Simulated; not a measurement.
# 1T-ZnBr2 bilayer (AB) in a perpendicular field, part 2 of 4

What dipole does a perpendicular field induce in the 1T-ZnBr2 bilayer (AB), and does the gap follow? A positive field points along +c.

Plane-wave DFT, PBE-D3(BJ), built-in PAW (the session's first sound run).

So far, gap on the k-mesh (eV): step 2 (relaxation) 3.30.

**3. Single point, field 0, start network**

A sawtooth potential applies the field, turning back in the middle of the vacuum. With the dipole correction the typed value is the field outside the slab. The induced dipole is small, so the SCF threshold is tight.

The cell differs from the one that the last finished run ended in (c 48.753 → 27.242 Å).

The input, input.yaml:

```yaml
crystal:
  lattice:
    - [3.7448151596, 0.0, 0.0]
    - [-1.8724075798, 3.2431050607, 0.0]
    - [0.0, 0.0, 27.2418513756]
  atoms:
    - { symbol: Br, position: [0.6666666667, 0.3333333333, 0.3303740218] }
    - { symbol: Zn, position: [0.0, 0.0, 0.3851383995] }
    - { symbol: Br, position: [0.3333333333, 0.6666666667, 0.4397238611] }
    - { symbol: Br, position: [0.0, 0.0, 0.5602761389] }
    - { symbol: Zn, position: [0.3333333333, 0.6666666667, 0.6148616005] }
    - { symbol: Br, position: [0.6666666667, 0.3333333333, 0.6696259782] }
kpoints:
  mp_grid: { grid: [18, 18, 1] }
  band_path:
    path: [[0, 0, 0], [0.5, 0, 0], [0.33333333, 0.33333333, 0], [0, 0, 0]]
    npoints: 16
hamiltonian:
  xc: pbe
  dispersion: d3bj
scf:
  occupations: { method: fermi_dirac, width: 0.05 }
  convergence: { dr2_threshold: 1.0e-10 }
efield:
  axis: 3
  dipole_correction: true
  ramp_position: 0.97
  ramp_width: 0.06
  amplitude: 0
output:
  dos: { projected: true, e_range: [-6, 5] }
  bader: true
  write_potential: true
  write_density: true
  volumetric_format: npy
  elf: true
```

The run is started by

```bash
$ dft run input.yaml --threads 4 --pin off --max-ram 12288MiB --backend cpu --events-out ev --progress --plain --runs-dir out
```

Numbers of over 12 decimals in the logs are rounded to 6 here.

The program printed:

```text
[...]
Crystal: 6 atoms, lattice volume = 330.848 Å³
Basis set: ecut = 420 eV, 6487 PW (Γ)
Bands: 32, of which v1, the nominal top of the filled ones, is band 26 counted from 1 (25 counted from 0)
Symmetry: 6 space group operations
k-points: 37 of 324 (time reversal used)
[...]
SCF iter   1: F=—  HF=-17777.073029 eV  |F-HF|=—  |Δ(HF+E_count)|=         —  Δρ=6.88e-4  dr2=2.20e-3  ethr=1.77e-3  p=0.000 e·Å  D=6.32e-14 V/Å  ΔV_dip=-0.00 eV  dr2_dipole=8.71e-9  V_vac-E_F(+/−)=5.30/5.30 eV  ⟨swp⟩=13.8  Hψ=8041  notcnv=0
efield: sawtooth ramp at fractional position 0.9700 (set: `efield.ramp_position`, or a place that a band, a saddle search or an elastic batch's reference lends), width 0.0600; the density the first Hamiltonian is built on has a dipole p = 0.000 e·Å; the dipole correction subtracts the counter field D = 6.32e-14 V/Å, which shifts the + side's vacuum level by -0.00 eV against the − side's; the planar-averaged density in the ramp window peaks in size at 7.6e-6 e/Å³
[...]
SCF iter   2: F=—  HF=-17777.076892 eV  |F-HF|=—  |Δ(HF+E_count)|=   3.86e-3  Δρ=3.93e-4  dr2=1.09e-3  ethr=4.24e-6  p=-0.000 e·Å  D=-1.75e-5 V/Å  ΔV_dip=0.00 eV  dr2_dipole=8.19e-9  V_vac-E_F(+/−)=5.32/5.32 eV  ⟨swp⟩=3.1  Hψ=2992  notcnv=0  defer=51
[...]
SCF iter  11: F=-17777.077040 eV  HF=-17777.077040 eV  |F-HF|=1.46e-11  |Δ(HF+E_count)|=  1.13e-10  Δρ=4.82e-8  dr2=5.72e-12  ethr=1.00e-12  p=0.000 e·Å  D=3.02e-8 V/Å  ΔV_dip=-0.00 eV  dr2_dipole=3.74e-14  V_vac-E_F(+/−)=5.27/5.27 eV  ⟨swp⟩=11.1  Hψ=3900  notcnv=0
SCF 1 converged in 11 iterations: F = -17777.077040 eV  dr2 = 5.72e-12
[...]
NSCF: frozen V_eff on 49 k-points
efield: sawtooth ramp at fractional position 0.9700 (kept from the solve that this one continues, or follows in the run), width 0.0600; the density the first Hamiltonian is built on has a dipole p = 0.000 e·Å; the dipole correction subtracts the counter field D = 3.02e-8 V/Å, which shifts the + side's vacuum level by -0.00 eV against the − side's; the planar-averaged density in the ramp window peaks in size at 5.5e-6 e/Å³
WARN: The output density's exchange-correlation potential varies sharply where the density is thin. Do not read a vacuum level from v_tot or v_xc, or from such a field of the output density. On a cell that repeats whose density bears no net charge and no dipole along the vacuum's axis use v_es (v_loc + v_h of the components); under efield.dipole_correction with no amplitude use v_es + v_field, which holds any externa [...]
SCF converged after 11 iterations
Free energy (F): -17777.077040 eV
[...]
Internal energy: -17777.077040 eV  (E = F + TS)
E sigma→0 (E₀):  -17777.077040 eV
Fermi energy:    -0.423631 eV
Dipole field:    D = -0.000000 V/Å  (p = -0.000000 e·Å, saw-weighted, corrected)
Work function:   Φ+ = 5.2733 eV   Φ− = 5.2733 eV
Levels:          The Fermi level and band energies are counted from a zero that moves with the ramp; work functions are not
[...]
--- Band table (eV; the first three rows and the last of 37) ---
  k-point 0: bands = [... 22 lower, -2.1859, -2.1859, -2.1474, -2.1474, 1.2748, 1.8582, 3.4213, 3.4341, ... 2 higher]
  k-point 1: bands = [... 22 lower, -2.2872, -2.2388, -2.1762, -2.1327, 1.4206, 1.9564, 3.5770, 3.5939, ... 2 higher]
  k-point 2: bands = [... 22 lower, -2.5661, -2.4606, -2.1726, -2.1187, 1.7630, 2.1732, 3.9361, 3.9889, ... 2 higher]
  k-point 36: bands = [... 22 lower, -2.8400, -2.7787, -2.7787, -2.6968, 2.1530, 2.1530, 5.0923, 5.5009, ... 2 higher]
--- Bader charges: 6 sites ---
  site symbol  charge [e]  shift [e]
     0     Br     -0.4966     0.0012
     1     Zn      0.9922     0.0023
     2     Br     -0.4956     0.0012
     3     Br     -0.4956     0.0012
     4     Zn      0.9922     0.0023
     5     Br     -0.4966     0.0012
  estimated error of the sums over rays = 3.2e-4 e
```

The job ended after 30 s (4 threads of Arm Neoverse V1, shared host; peak memory 0.84 GiB).

This step gave:

- gap on the k-mesh: 3.298 eV
- dipole along the normal: -3.15e-7 e·Å
- gap along the path: 3.298 eV
- smallest direct gap along the path: 3.422 eV
- ionisation energy, upper face: 6.968 eV
- electron affinity, upper face: 3.670 eV
- gap, the smaller of path and mesh: 3.298 eV

Running mean over a fixed 2.7 Å (it still follows the layers) of the planar mean; the ramp of the sawtooth is left out. Table of electron's electrostatic potential energy less the Fermi level by z:

```
z (Å)  electron's electrostatic potential energy less the Fermi level (eV)
  3.5                                                                 5.27
  4.0                                                                 5.27
  4.5                                                                 5.27
  5.0                                                                 5.27
  5.5                                                                 5.27
  6.0                                                                 5.24
  6.5                                                                 5.13
  7.0                                                                 4.57
  7.5                                                                 2.58
  8.0                                                              -0.0962
  8.5                                                                -2.01
  9.0                                                                -3.78
  9.5                                                                -5.53
 10.0                                                                -5.87
 10.5                                                                -5.59
 11.0                                                                -5.90
 11.5                                                                -5.51
 12.0                                                                -3.76
 12.5                                                                -2.04
 13.0                                                               -0.324
 13.5                                                                 1.22
 14.0                                                                0.601
 14.5                                                                -1.29
 15.0                                                                -2.87
 15.5                                                                -4.73
 16.0                                                                -5.95
 16.5                                                                -5.68
 17.0                                                                -5.67
 17.5                                                                -5.92
 18.0                                                                -4.70
 18.5                                                                -2.82
 19.0                                                                -1.15
 19.5                                                                 1.26
 20.0                                                                 3.81
 20.5                                                                 4.97
 21.0                                                                 5.21
 21.5                                                                 5.26
 22.0                                                                 5.27
 22.5                                                                 5.27
 23.0                                                                 5.27
 23.5                                                                 5.27
 24.0                                                                 5.27
```

The density of states has structure finer than the step of the table below, so its rows give means over 0.2 eV, whole bins alone (the curve runs from -6 to 3.59 eV). Peaks (eV: height): -5.83: 10.1, -5.78: 19.9, -5.45: 10.6, -2.39: 20.5, -2.20: 21.4, -2.09: 20.3, -1.89: 20.7.

Density of states against energy, zero at the Fermi level of the run, which the smearing sets inside the gap; means over each step:

```
energy (eV)  density of states (states/eV a cell)
       -5.8                                  8.96
       -5.6                                  4.92
       -5.4                                  3.50
       -5.2                                  2.04
       -5.0                                  2.43
       -4.8                                  3.42
       -4.6                                  4.09
       -4.4                                  2.49
       -4.2                                  2.97
       -4.0                                  3.46
       -3.8                                  4.34
       -3.6                                  6.76
       -3.4                                  7.10
       -3.2                                  6.61
       -3.0                                  4.65
       -2.8                                  3.41
       -2.6                                  6.25
       -2.4                                  10.9
       -2.2                                  11.5
       -2.0                                  11.9
       -1.8                                  7.36
       -1.6                                0.0870
       -1.4                                     0
       -1.2                                     0
       -1.0                                     0
       -0.8                                     0
       -0.6                                     0
       -0.4                                     0
       -0.2                                     0
        0.0                                     0
        0.2                                     0
        0.4                                     0
        0.6                                     0
        0.8                                     0
        1.0                                     0
        1.2                                     0
        1.4                                     0
        1.6                                 0.308
        1.8                                  1.02
        2.0                                  2.00
        2.2                                  2.74
        2.4                                  4.47
        2.6                                  6.18
        2.8                                  2.99
        3.0                                     0
```

Projected DOS per atom over height of the atomic layer and energy from the Fermi level. Layers: Br Zn Br Br Zn Br from below.

Ten even steps from '0' (0.00 states/eV) to '9' (2.70 states/eV), each cell a mean:
```
000000
000000
151151
020020
000000
000000
000000
000000
000000
000000
000000
000000
606606
909909
403304
505505
505505
203302
202202
202202
212212
243342
```
Columns: height of the atomic layer (Å) from 9 to 18.2 (not evenly spaced); rows upwards: energy from the Fermi level (eV) from -5.96 to 3.58.

The electronic bands at the labelled points (eV, zero at the Fermi level of the run, which the smearing sets inside the gap):

```
  point  band 23  band 24  band 25  band 26  band 27  band 28  band 29  band 30
      Γ    -1.76    -1.76    -1.72    -1.72     1.70     2.28     3.85     3.86
halfway    -2.54    -2.07    -1.84    -1.75     2.59     2.65     4.45     4.84
      M    -2.39    -2.02    -1.99    -1.89     1.60     1.92     4.44     4.80
halfway    -2.42    -2.39    -2.21    -2.05     2.15     2.42     5.27     5.64
      K    -2.42    -2.35    -2.35    -2.27     2.58     2.58     5.52     5.92
halfway    -2.42    -2.26    -2.23    -1.88     2.73     2.83     5.23     5.28
      Γ    -1.76    -1.76    -1.72    -1.72     1.70     2.28     3.85     3.86
```

Electrostatic potential energy in the ca plane at fractional y = 0.000, with atoms of Zn and Br within 0.2 Å of it. With pseudopotentials it is smooth inside the atoms' cores, unlike the true potential.

Ten even steps from '0' (-46 eV) to '9' (5 eV), each cell a mean:
```
99999999999999999999985101489999998400028999
99999999999999999999987434789999999731268999
99999999999999999999998878899999999987889999
99999999999999999999889999988999999999998888
99999999999999999998889999988899999999998888
99999999999999999998889999988899999999998888
99999999999999999999999888999999999998899899
99999999999999999999998656899999999864589999
99999999999999999999986212589999999600048999
99999999999999999999984100389999998300017999
```
Columns run along c (16.0 Å, from fractional 0.06 to 0.65 of the cell; values clipped at the 3rd and 97th percentile), rows up along a (3.7 Å). Atoms in or near the plane, at fractional coordinates: Zn at (0.39, 0.00), Br at (0.56, 0.00).

Valence density in the ca plane at fractional y = 0.000, with atoms of Zn and Br within 0.2 Å of it. It is the smooth field of the valence electrons, not physical close to the nuclei.

Ten steps, logarithmic in the rise over the least value, from '0' (0 e/Å³) to '9' (34 e/Å³), each cell a mean:
```
00000000000000000000002686210000001232221000
00000000000000000000001233100000000223321000
00000000000000000000011111110000000112111000
00000000000000000001111000011100000000000001
00000000000000000001111000111110000000000111
00000000000000000001111000111100000000000011
00000000000000000000111000011100000011110000
00000000000000000000001121100000000122211000
00000000000000000000001465200000001232321000
00000000000000000000002797310000001221232000
```
Columns run along c (16.0 Å, from fractional 0.06 to 0.65 of the cell), rows up along a (3.7 Å). Atoms in or near the plane, at fractional coordinates: Zn at (0.39, 0.00), Br at (0.56, 0.00).

ELF in the ca plane at fractional y = 0.000, with atoms of Zn and Br within 0.2 Å of it. It is the smooth field of the valence electrons, not physical close to the nuclei.

Ten even steps from '0' (0.00) to '9' (0.88), each cell a mean:
```
00000000000000000000111000111000059950388400
00000000000000000012221111112210038998997200
00000000000000001245652111245541004899873112
00000000000000013578875212478874001345431114
00000000000000014688986212688886100001111114
00000000000000013678886212588885100122211114
00000000000000002467764111367763002677752113
00000000000000000123431111123320026999985211
00000000000000000000111000111000048974697300
00000000000000000000011000110000069930188410
```
Columns run along c (16.0 Å, from fractional 0.06 to 0.65 of the cell), rows up along a (3.7 Å). Atoms in or near the plane, at fractional coordinates: Zn at (0.39, 0.00), Br at (0.56, 0.00).

The gap is 3.30 eV, with the valence edge 6.97 eV and the conduction edge 3.67 eV under the upper vacuum level.

**4. Single point, field 0.03 V/Å**

input.yaml: that of step 3 with these lines changed.

```diff
@@ -28,6 +28,4 @@
   ramp_width: 0.06
-  amplitude: 0
+  amplitude: 0.03
 output:
-  dos: { projected: true, e_range: [-6, 5] }
-  bader: true
   write_potential: true
@@ -35,2 +33 @@
   volumetric_format: npy
-  elf: true
```

The program printed:

```text
[...]
Crystal: 6 atoms, lattice volume = 330.848 Å³
Basis set: ecut = 420 eV, 6487 PW (Γ)
Bands: 32, of which v1, the nominal top of the filled ones, is band 26 counted from 1 (25 counted from 0)
Symmetry: 6 space group operations
k-points: 37 of 324 (time reversal used)
[...]
k-point 0: bands = [... 22 lower, -2.1987, -2.1987, -2.1342, -2.1342, 1.2735, 1.8593, 3.4008, 3.4545, ... 2 higher]
  k-point 1: bands = [... 22 lower, -2.2982, -2.2275, -2.1882, -2.1206, 1.4192, 1.9576, 3.5576, 3.6130, ... 2 higher]
  k-point 2: bands = [... 22 lower, -2.5672, -2.4564, -2.1829, -2.1083, 1.7612, 2.1749, 3.9234, 4.0009, ... 2 higher]
  k-point 36: bands = [... 22 lower, -2.8455, -2.8012, -2.7561, -2.6914, 2.1274, 2.1785, 5.0916, 5.4736, ... 2 higher]
[key lines of the parts left out:]
SCF converged after 12 iterations
Free energy (F): -17777.077317 eV
Fermi energy:    -0.421865 eV
Dipole field:    D = 0.010096 V/Å  (p = 0.018460 e·Å, saw-weighted, corrected)
```

Elapsed: 21 s, on 4 threads; peak memory 0.82 GiB.

The dipole is 0.0185 e·Å, and the gap 3.286 eV.

**5. Atoms held, field -0.03 V/Å**

input.yaml: that of step 4 with these lines changed.

```diff
@@ -28,3 +28,3 @@
   ramp_width: 0.06
-  amplitude: 0.03
+  amplitude: -0.03
 output:
```

The program printed:

```text
[...]
Crystal: 6 atoms, lattice volume = 330.848 Å³
Basis set: ecut = 420 eV, 6487 PW (Γ)
Bands: 32, of which v1, the nominal top of the filled ones, is band 26 counted from 1 (25 counted from 0)
Symmetry: 6 space group operations
k-points: 37 of 324 (time reversal used)
[...]
k-point 0: bands = [... 22 lower, -2.1987, -2.1987, -2.1342, -2.1342, 1.2735, 1.8593, 3.4008, 3.4545, ... 2 higher]
  k-point 1: bands = [... 22 lower, -2.2982, -2.2275, -2.1882, -2.1206, 1.4192, 1.9576, 3.5576, 3.6130, ... 2 higher]
  k-point 2: bands = [... 22 lower, -2.5672, -2.4564, -2.1829, -2.1083, 1.7612, 2.1749, 3.9234, 4.0009, ... 2 higher]
  k-point 36: bands = [... 22 lower, -2.8455, -2.8012, -2.7561, -2.6914, 2.1274, 2.1785, 5.0916, 5.4736, ... 2 higher]
[key lines of the parts left out:]
SCF converged after 12 iterations
Free energy (F): -17777.077317 eV
Fermi energy:    -0.421865 eV
Dipole field:    D = -0.010096 V/Å  (p = -0.018460 e·Å, saw-weighted, corrected)
```

Wall time 21 s (4 threads); peak memory 0.82 GiB.

The dipole is -0.0185 e·Å, and the gap 3.286 eV.

**6. Single point, field 0.15 V/Å**

input.yaml: that of step 5 with these lines changed.

```diff
@@ -26,5 +26,5 @@
   dipole_correction: true
-  ramp_position: 0.97
-  ramp_width: 0.06
-  amplitude: -0.03
+  ramp_position: 0.9596
+  ramp_width: 0.0808
+  amplitude: 0.15
 output:
```

The program printed:

```text
[...]
Crystal: 6 atoms, lattice volume = 330.848 Å³
Basis set: ecut = 420 eV, 6487 PW (Γ)
Bands: 32, of which v1, the nominal top of the filled ones, is band 26 counted from 1 (25 counted from 0)
Symmetry: 6 space group operations
k-points: 37 of 324 (time reversal used)
[...]
k-point 0: bands = [... 22 lower, -2.2812, -2.2812, -2.0321, -2.0321, 1.2434, 1.8851, 3.2950, 3.5567, ... 2 higher]
  k-point 1: bands = [... 22 lower, -2.3892, -2.2796, -2.1294, -2.0207, 1.3868, 1.9858, 3.4494, 3.7155, ... 2 higher]
  k-point 2: bands = [... 22 lower, -2.5324, -2.3884, -2.2755, -2.0123, 1.7211, 2.2110, 3.8008, 4.0960, ... 2 higher]
  k-point 36: bands = [... 22 lower, -2.9280, -2.8913, -2.6661, -2.6094, 2.0244, 2.2797, 5.0753, 5.3622, ... 2 higher]
[key lines of the parts left out:]
SCF converged after 13 iterations
Free energy (F): -17777.083963 eV
Fermi energy:    -0.402018 eV
Dipole field:    D = 0.050483 V/Å  (p = 0.092302 e·Å, saw-weighted, corrected)
```

It took 22 s on 4 threads; peak memory 0.81 GiB; 85 s of CPU time.

The dipole is 0.0923 e·Å, and the gap 3.146 eV.

**7. Atoms held, field 0.25 V/Å**

input.yaml: that of step 6 with these lines changed.

```diff
@@ -28,3 +28,3 @@
   ramp_width: 0.0808
-  amplitude: 0.15
+  amplitude: 0.25
 output:
```

The program printed:

```text
[...]
Crystal: 6 atoms, lattice volume = 330.848 Å³
Basis set: ecut = 420 eV, 6487 PW (Γ)
Bands: 32, of which v1, the nominal top of the filled ones, is band 26 counted from 1 (25 counted from 0)
Symmetry: 6 space group operations
k-points: 37 of 324 (time reversal used)
[...]
k-point 0: bands = [... 22 lower, -2.2410, -2.2410, -1.9411, -1.9411, 1.1932, 1.9271, 3.1989, 3.5457, ... 2 higher]
  k-point 1: bands = [... 22 lower, -2.3832, -2.2937, -2.0406, -1.9314, 1.3336, 2.0309, 3.3425, 3.5977, ... 2 higher]
  k-point 2: bands = [... 22 lower, -2.4615, -2.3519, -2.3098, -1.9252, 1.6591, 2.2655, 3.5928, 3.8324, ... 2 higher]
  k-point 36: bands = [... 22 lower, -3.0168, -2.9661, -2.5912, -2.5215, 1.9378, 2.3630, 5.0462, 5.2666, ... 2 higher]
[key lines of the parts left out:]
SCF converged after 12 iterations
Free energy (F): -17777.096271 eV
Fermi energy:    -0.390723 eV
Dipole field:    D = 0.084154 V/Å  (p = 0.153865 e·Å, saw-weighted, corrected)
```

The job ended after 21 s (4 threads; peak memory 0.82 GiB).

The dipole is 0.154 e·Å, and the gap 2.995 eV.

(Part 2 of 4 ends here.)

[Logs are printed without paths, hosts, clocks, repeated set-up lines and the standing remarks that a program may print on its own settings, such as how far it seeks lower states.]

[Hosts, paths, dates, database ids (printed as entryN), source tags and the programs' standing remarks are cut or masked in the printed files.]

[Maps of the electrostatic potential energy from the program leave out the sawtooth potential of an applied field or a dipole correction, so their vacuum need not be flat; planar profiles and work functions include it.]

[The density of states shown here was stored with 400 of the rows of the run's finer table, so its peaks can read low, often by over a quarter, or be missed, and its means over a window can be off by a tenth or more.]
